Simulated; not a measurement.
## Electron–phonon scattering in Ti-Au-Au-Ti stack of (100) layers

Wanted: the electron–phonon coupling λ, α²F(ω) and the phonon-limited resistivity of Ti-Au-Au-Ti stack of (100) layers, on meshes from cheap to dear.

Method: DFT PBEsol, scalar-relativistic, plane waves, PAW; PAW set soft_1.

This is a report of a sequence of runs, with most program output left out.

In doubt: the program doubts the meshes or the phonons of the coupling sums (step 6), which bears on λ, Tc and transport values.

## (1) Set-up

The cell holds 4 atoms: 2 Ti and 2 Au. Its edges and angles: a = 2.885 Å, b = 2.885 Å, c = 17.120 Å, α = 90.0°, β = 90.0°, γ = 90.0°. Vacuum lies along c.

## (2) Rough relaxation

The start is far from rest, so a relaxation with loose thresholds does the first part.

The input, input.yaml:

```yaml
crystal:
  lattice:
    - [2.885, 0.0, 0.0]
    - [0.0, 2.885, 0.0]
    - [0.0, 0.0, 17.12]
  atoms:
    - { symbol: Ti, position: [0.0, 0.0, 0.32126168] }
    - { symbol: Au, position: [0.5, 0.5, 0.44042056] }
    - { symbol: Au, position: [0.0, 0.0, 0.55957944] }
    - { symbol: Ti, position: [0.5, 0.5, 0.67873832] }
  periodic: [true, true, false]
kpoints:
  mp_grid: { grid: [8, 8, 1] }
hamiltonian:
  xc: pbesol
  pseudopotentials: { kind: paw, paw: { folder: soft_1 }, xc_functional: pbe }
scf:
  occupations: { method: gaussian, width: 0.1 }
output:
  forces: true
  stress: true
  eigenvalues: true
relax:
  adjacent_minimum: "off"
  f_tol: 0.05
  max_steps: 80
  cell: { stress_2d_tol: 0.02 }
```

Run with:

```
> dft run input.yaml --threads 4 --pin off --max-ram 12288MiB --backend cpu --events-out ev --progress --plain --runs-dir out
```

The job ended after 32 s (4 threads of Arm Neoverse V1, shared host; peak memory 0.71 GiB).

The steps of the relaxation:

```tsv
step	energy less that of the first step (eV)	largest force component (eV/Å)	volume (Å³)
1	0.0000	1.0133	299.97
2	-0.0233	1.3348	281.12
3	-0.2380	0.2080	286.89
4	-0.2508	0.2581	283.07
5	-0.2574	0.0145	282.68
6	-0.2582	0.0024	281.02
7*	-0.2570	0.0027	281.02
```

Relaxation steps marked * repeat the geometry before them on a plane-wave basis chosen anew for their cell, so energy and pressure can jump there.

Forces are held to the 16 operations that the run works with; a distortion that breaks them can't arise in this run.

```tsv
cell as run	before	after	change
a (Å)	2.885	2.792	-3.2 %
b (Å)	2.885	2.792	-3.2 %
```

The atoms that moved most (Å, along periodic axes as changes of fractional coordinates times the final cell, across vacuum about the mean position):

```tsv
atom	dx	dy	dz	length
Au2	0.000	0.000	-0.085	0.085
Au3	0.000	0.000	0.085	0.085
Ti1	0.000	0.000	0.016	0.016
Ti4	0.000	0.000	-0.016	0.016
```

The relaxed structure:

```xyz
4
Lattice="2.7924 0.0000 0.0000 0.0000 2.7924 0.0000 0.0000 0.0000 36.0400" Properties=species:S:1:pos:R:3
Ti    0.0000    0.0000    5.5157
Au    1.3962    1.3962    7.4546
Au    0.0000    0.0000    9.6654
Ti    1.3962    1.3962   11.6043
```

Numbers from this step:

| Property | Result |
| --- | --- |
| metallic on mesh | yes |
| gap on the k-mesh | 0 eV |

The relaxation ends with a largest force component of 0.0027 eV/Å.

## (3) Relaxation

Lattice constant and positions set the bands and the force constants, so the cell is relaxed first.

input.yaml, the sections that differ from step 2:

```yaml
crystal:
  lattice:
    - [2.7923754046, 0.0, 0.0]
    - [0.0, 2.7923754046, 0.0]
    - [0.0, 0.0, 36.0400001536]
  atoms:
    - { symbol: Ti, position: [0.0, 0.0, 0.1530431704] }
    - { symbol: Au, position: [0.5, 0.5, 0.2068432933] }
    - { symbol: Au, position: [0.0, 0.0, 0.2681844516] }
    - { symbol: Ti, position: [0.5, 0.5, 0.3219845745] }
  periodic: [true, true, false]
kpoints:
  mp_grid: { grid: [10, 10, 1] }
relax:
  adjacent_minimum: "off"
  f_tol: 0.005
  max_steps: 80
  cell: { stress_2d_tol: 0.02 }
# hamiltonian, scf, output: as in step 2
```

Run time: 29 s. Hardware: 4 threads; peak memory 0.72 GiB.

Step by step:

```tsv
step	energy less that of the first step (eV)	largest force component (eV/Å)	volume (Å³)
1	0.0000	0.0407	281.02
2	-0.0010	0.0817	279.19
3	-0.0027	0.0190	278.56
4	-0.0027	0.0024	278.34
5	-0.0026	0.0025	278.34
```

The log counts 1 steps on a newly chosen plane-wave basis, not all of them marked here; energy and pressure can jump at such steps.

```tsv
cell as run	before	after	change
a (Å)	2.792	2.779	-0.5 %
b (Å)	2.792	2.779	-0.5 %
```

The atoms that moved most (Å, along periodic axes as changes of fractional coordinates times the final cell, across vacuum about the mean position):

```tsv
atom	dx	dy	dz	length
Ti1	0.000	0.000	-0.033	0.033
Ti4	0.000	0.000	0.033	0.033
Au3	0.000	0.000	0.014	0.014
Au2	0.000	0.000	-0.014	0.014
```

Final coordinates:

```xyz
4
Lattice="2.7790 0.0000 0.0000 0.0000 2.7790 0.0000 0.0000 0.0000 36.0400" Properties=species:S:1:pos:R:3
Ti    0.0000    0.0000    5.4830
Au    1.3895    1.3895    7.4408
Au    0.0000    0.0000    9.6792
Ti    1.3895    1.3895   11.6370
```

The relaxation ends with a largest force component of 0.0025 eV/Å.

## (4) Relaxing tightly for phonons

Phonons are second derivatives about the minimum, so the remaining forces must be small: the thresholds are tightened.

input.yaml, the sections that differ from step 3:

```yaml
crystal:
  lattice:
    - [2.7790264384, 0.0, 0.0]
    - [0.0, 2.7790264384, 0.0]
    - [0.0, 0.0, 36.0400001536]
  atoms:
    - { symbol: Ti, position: [0.0, 0.0, 0.1521362242] }
    - { symbol: Au, position: [0.5, 0.5, 0.2064582779] }
    - { symbol: Au, position: [0.0, 0.0, 0.268569467] }
    - { symbol: Ti, position: [0.5, 0.5, 0.3228915207] }
  periodic: [true, true, false]
kpoints:
  mp_grid: { grid: [9, 9, 1] }
scf:
  occupations: { method: methfessel_paxton, width: 0.2 }
relax:
  adjacent_minimum: "off"
  f_tol: 0.001
  max_steps: 60
  cell: { stress_2d_tol: 0.002 }
# hamiltonian, output: as in step 3
```

Run time: 34 s. Hardware: 4 threads; peak memory 0.7 GiB; 2.1 min of CPU time.

The steps of the relaxation:

```tsv
step	energy less that of the first step (eV)	largest force component (eV/Å)	volume (Å³)
1	0.0000	0.0764	278.34
2	-0.0054	0.0445	275.41
3	-0.0066	0.0235	273.11
4	-0.0068	0.0008	273.94
5	-0.0068	0.0001	273.92
6	-0.0065	0.0001	273.92
7	-0.0065	0.0000	273.92
8	-0.0065	0.0000	273.92
```

The log counts 2 steps on a newly chosen plane-wave basis, not all of them marked here; energy and pressure can jump at such steps.

```tsv
cell as run	before	after	change
a (Å)	2.779	2.757	-0.8 %
b (Å)	2.779	2.757	-0.8 %
```

The atoms that moved most (Å, along periodic axes as changes of fractional coordinates times the final cell, across vacuum about the mean position):

```tsv
atom	dx	dy	dz	length
Ti4	0.000	0.000	0.054	0.054
Ti1	0.000	0.000	-0.054	0.054
Au2	0.000	0.000	-0.019	0.019
Au3	0.000	0.000	0.019	0.019
```

The relaxed structure:

```xyz
4
Lattice="2.7569 0.0000 0.0000 0.0000 2.7569 0.0000 0.0000 0.0000 36.0400" Properties=species:S:1:pos:R:3
Ti    0.0000    0.0000    5.4291
Au    1.3785    1.3785    7.4219
Au    0.0000    0.0000    9.6981
Ti    1.3785    1.3785   11.6909
```

The relaxation ends with a largest force component of 4.7e-5 eV/Å.

## (5) Lattice stability: q 2×2×1, k 6×6×1

Before any scattering is computed, the phonons show whether the structure is a minimum.

input.yaml, the sections that differ from step 4:

```yaml
crystal:
  lattice:
    - [2.7569083539, 0.0, 0.0]
    - [0.0, 2.7569083539, 0.0]
    - [0.0, 0.0, 36.0400001536]
  atoms:
    - { symbol: Ti, position: [0.0, 0.0, 0.1506401278] }
    - { symbol: Au, position: [0.5, 0.5, 0.2059340737] }
    - { symbol: Au, position: [0.0, 0.0, 0.2690936712] }
    - { symbol: Ti, position: [0.5, 0.5, 0.3243876171] }
  periodic: [true, true, false]
kpoints:
  mp_grid: { grid: [6, 6, 1] }
output:
  eigenvalues: true
phonons:
  method: dfpt
  qmesh: [2, 2, 1]
  temperatures: { t_max: 1000, t_step: 50 }
  qpath:
    path: [[0.0, 0.0, 0.0], [0.0, 0.5, 0.0], [0.5, 0.5, 0.0], [0.0, 0.0, 0.0]]
    npoints: 10
# hamiltonian, scf: as in step 4
# relax: removed
```

Run time: 3.5 min. Hardware: 4 threads; peak memory 1.1 GiB; 13 min of CPU time.

This step gave:

```
zero point energy                                                              : 0.1021 eV/cell
share of imaginary modes in the plain interpolation between solved wavevectors : 0.0015
highest frequency, solved or plainly interpolated                              : 270.9 cm⁻¹
```

Solved on the 2×2×1 mesh alone; all other wavevectors are interpolated. Phonon branches along the path, in cm⁻¹:

```tsv
point	branch 1	branch 2	branch 3	branch 4	branch 9	branch 10	branch 11	branch 12
Γ	0	0	0	41	134	134	194	195
halfway	33	35	43	69	184	184	186	190
X	63	63	69	69	193	193	227	227
halfway	65	65	121	121	198	198	248	248
M	59	59	149	149	263	263	271	271
halfway	42	66	112	114	188	190	193	195
Γ	0	0	0	41	134	134	194	195
```

Among the solved wavevectors the lowest mode, translations apart, is 41.2 cm⁻¹, so these are real on this k mesh.

## (6) Resistivity: q 2×2×1, k 6×6×1, scattering 12×12×1

The cheapest meshes give a first estimate and the cost of a run.

input.yaml: that of step 5 with these lines changed.

```diff
@@ -27 +27,6 @@
     npoints: 10
+  electrical_resistivity:
+    mesh: [12, 12, 1]
+    temperatures: [20.0, 50.0, 77.0, 100.0, 150.0, 200.0, 300.0, 400.0, 600.0, 800.0]
+  superconductivity: { mesh: [12, 12, 1], eliashberg_equations: false }
+  electron_occupations: "off"
```

Elapsed: 4.1 min, on 4 threads; peak memory 2.5 GiB; 15 min of CPU time.

This step gave:

* cell height: 36.04 Å
* sheet resistance 300K: 321.3 Ω/square, mean in the plane
* resistivity at 300 K: 115.8 μΩ cm, mean of the axes, of the whole cell with its vacuum
* coupling constant λ: 0.8452
* density of states at the Fermi level: 4.071 states/eV a spin and cell
* log mean phonon energy ħω_log: 6.087 meV
* transport coupling constant λ_tr: 0.7858, 0.7858, 0 (xx, yy, zz)
* Drude plasma energy: 2.645, 2.645, 0 eV (xx, yy, zz), of the whole cell with its vacuum
* second-moment phonon energy ħω₂: 15.24 meV

The Eliashberg function α²F has structure finer than the step of the table below, so its rows give means over 1 meV, whole bins alone (the curve runs from 0.131 to 33.5 meV). Peaks (meV: height): α²F 8.5: 0.352, 17.2: 0.632, 21.4: 0.403, 23.2: 0.820, 28.2: 0.267; α²F tr 8.5: 0.332, 17.2: 0.695, 21.4: 0.541, 23.2: 0.787.

Eliashberg function α²F against phonon energy; means over each step:

```tsv
phonon energy (meV)	α²F	α²F tr
1	0.0543	0.0110
2	0.0576	0.0145
3	0.0400	0.0193
4	0.0396	0.0311
5	0.0555	0.0516
6	0.0838	0.0935
7	0.107	0.157
8	0.183	0.228
9	0.114	0.113
10	0.0622	0.0531
11	0.0716	0.0701
12	0.0749	0.0852
13	0.0773	0.106
14	0.0866	0.128
15	0.0955	0.137
16	0.136	0.187
17	0.401	0.456
18	0.319	0.387
19	0.186	0.228
20	0.192	0.221
21	0.313	0.418
22	0.247	0.269
23	0.604	0.553
24	0.367	0.470
25	0.157	0.258
26	0.160	0.269
27	0.166	0.261
28	0.233	0.303
29	0.159	0.252
30	0.100	0.170
31	0.0687	0.119
32	0.0524	0.0842
```

The program warns of modes at or below zero frequency in the interpolation and leaves them out of its thermodynamic sums. By its own test the run is not converged in the mesh. λ = 0.845 and 321 Ω per square at 300 K. The run's own test puts 27 % between its two finest meshes on the component of the resistivity at 300 K that moves most, so it is not converged. By the run's own test λ moves by 31 % between its two finest scattering meshes.

## (7) Coupling and resistivity: q 3×3×1, k 9×9×1, scattering 12×12×1

The next rung changes the q mesh, which sets the reach of the force constants and couplings; the k mesh of the density and its response; the phonon self-energy between the q points, now taken in.

input.yaml: that of step 6 with these lines changed.

```diff
@@ -12,3 +12,3 @@
 kpoints:
-  mp_grid: { grid: [6, 6, 1] }
+  mp_grid: { grid: [9, 9, 1] }
 hamiltonian:
@@ -22,3 +22,3 @@
   method: dfpt
-  qmesh: [2, 2, 1]
+  qmesh: [3, 3, 1]
   temperatures: { t_max: 1000, t_step: 50 }
@@ -30,3 +30,2 @@
     temperatures: [20.0, 50.0, 77.0, 100.0, 150.0, 200.0, 300.0, 400.0, 600.0, 800.0]
-  superconductivity: { mesh: [12, 12, 1], eliashberg_equations: false }
-  electron_occupations: "off"
+  superconductivity: { mesh: [12, 12, 1] }
```

It took 11 min on 4 threads; peak memory 3.8 GiB.

This step gave:

| Item | Value |
| --- | --- |
| zero point energy | 0.09963 eV/cell |
| share of imaginary modes in the plain interpolation between solved wavevectors | 0 |
| highest frequency, solved or plainly interpolated | 227.5 cm⁻¹ |
| sheet resistance 300K | 257.9 Ω/square, mean in the plane |
| resistivity at 300 K | 92.93 μΩ cm, mean of the axes, of the whole cell with its vacuum |
| coupling constant λ | 0.4835 |
| density of states at the Fermi level | 3.366 states/eV a spin and cell |
| log mean phonon energy ħω_log | 15.43 meV |
| transport coupling constant λ_tr | 0.6078, 0.6078, 0 (xx, yy, zz) |
| Drude plasma energy | 2.637, 2.637, 0 eV (xx, yy, zz), of the whole cell with its vacuum |
| second-moment phonon energy ħω₂ | 18.40 meV |

Some states were left unconverged by the eigensolver. By its own test the run is not converged in the mesh. λ = 0.483 and 258 Ω per square at 300 K, against 0.845 and 321 in the run with q 2×2×1, k 6×6×1, scattering 12×12×1 (-42.8 % and -19.7 %). N(E_F) moves by -17.3 % and the coupling-weighted phonon energy by +20.7 %; λ goes as N/ω², which would give -43.3 % if the matrix elements stayed. The run's own test puts 20 % between its two finest meshes on the component of the resistivity at 300 K that moves most, more than that change; on the next coarser mesh the mean ρ changes by -12.2 % between the two runs, against -19.7 % on the finest. By the run's own test λ moves by 8 % between its two finest scattering meshes.

## (8) Electron–phonon run: scattering mesh 20×20×1

The next rung changes the scattering mesh, which samples the Fermi surface.

input.yaml: that of step 7 with these lines changed.

```diff
@@ -28,4 +28,4 @@
   electrical_resistivity:
-    mesh: [12, 12, 1]
+    mesh: [20, 20, 1]
     temperatures: [20.0, 50.0, 77.0, 100.0, 150.0, 200.0, 300.0, 400.0, 600.0, 800.0]
-  superconductivity: { mesh: [12, 12, 1] }
+  superconductivity: { mesh: [20, 20, 1] }
```

Elapsed: 12 min, on 4 threads; peak memory 3.8 GiB; 45 min of CPU time.

Numbers from this step:

- sheet resistance 300K: 269.8 Ω/square, mean in the plane
- resistivity at 300 K: 97.23 μΩ cm, mean of the axes, of the whole cell with its vacuum
- coupling constant λ: 0.4266
- density of states at the Fermi level: 3.782 states/eV a spin and cell
- log mean phonon energy ħω_log: 15.19 meV
- transport coupling constant λ_tr: 0.5976, 0.5976, 0 (xx, yy, zz)
- Drude plasma energy: 2.542, 2.542, 0 eV (xx, yy, zz), of the whole cell with its vacuum
- second-moment phonon energy ħω₂: 18.46 meV

Some points of the scattering mesh along the symmetry lines, up to three branches each (those of largest λ), at most 39 rows; the frequencies are those of the scattering step, which can differ from the solved and plainly interpolated ones; single rows converge slowly. Mode couplings:

```tsv
q1	q2	q3	branch	ħω (meV)	λ_q	half width (meV)
0	0.3	0	1	5.79	0.0742	0.0295
0	0.3	0	9	19.97	0.0915	0.434
0	0.3	0	10	20.49	0.0847	0.422
0.1	0.5	0	7	18.18	0.0615	0.242
0.1	0.5	0	11	26.96	0.0671	0.579
0.1	0.5	0	12	26.96	0.0671	0.579
0.4	0.5	0	5	19.67	0.0231	0.106
0.4	0.5	0	7	21.01	0.08	0.42
0.4	0.5	0	8	21.01	0.08	0.42
0.3	0.3	0	7	19.16	0.124	0.54
0.3	0.3	0	10	21.54	0.0813	0.448
0.3	0.3	0	11	26.23	0.0686	0.561
```

Some states were left unconverged by the eigensolver. By its own test the run is not converged in the mesh. λ = 0.427 and 270 Ω per square at 300 K, against 0.483 and 258 in the run with q 3×3×1, k 9×9×1, scattering 12×12×1 (-11.8 % and +4.6 %). N(E_F) moves by +12.4 % and the coupling-weighted phonon energy by +0.3 %; λ goes as N/ω², which would give +11.6 % if the matrix elements stayed. The run's own test puts 23 % between its two finest meshes on the component of the resistivity at 300 K that moves most, more than that change.

(Continued in part 2 of 2.)

[Logs are printed without paths, hosts, clocks, repeated set-up lines and the standing remarks that a program may print on its own settings, such as how far it seeks lower states.]

[Hosts, paths, dates, database ids (printed as entryN), source tags and the programs' standing remarks are cut or masked in the printed files.]
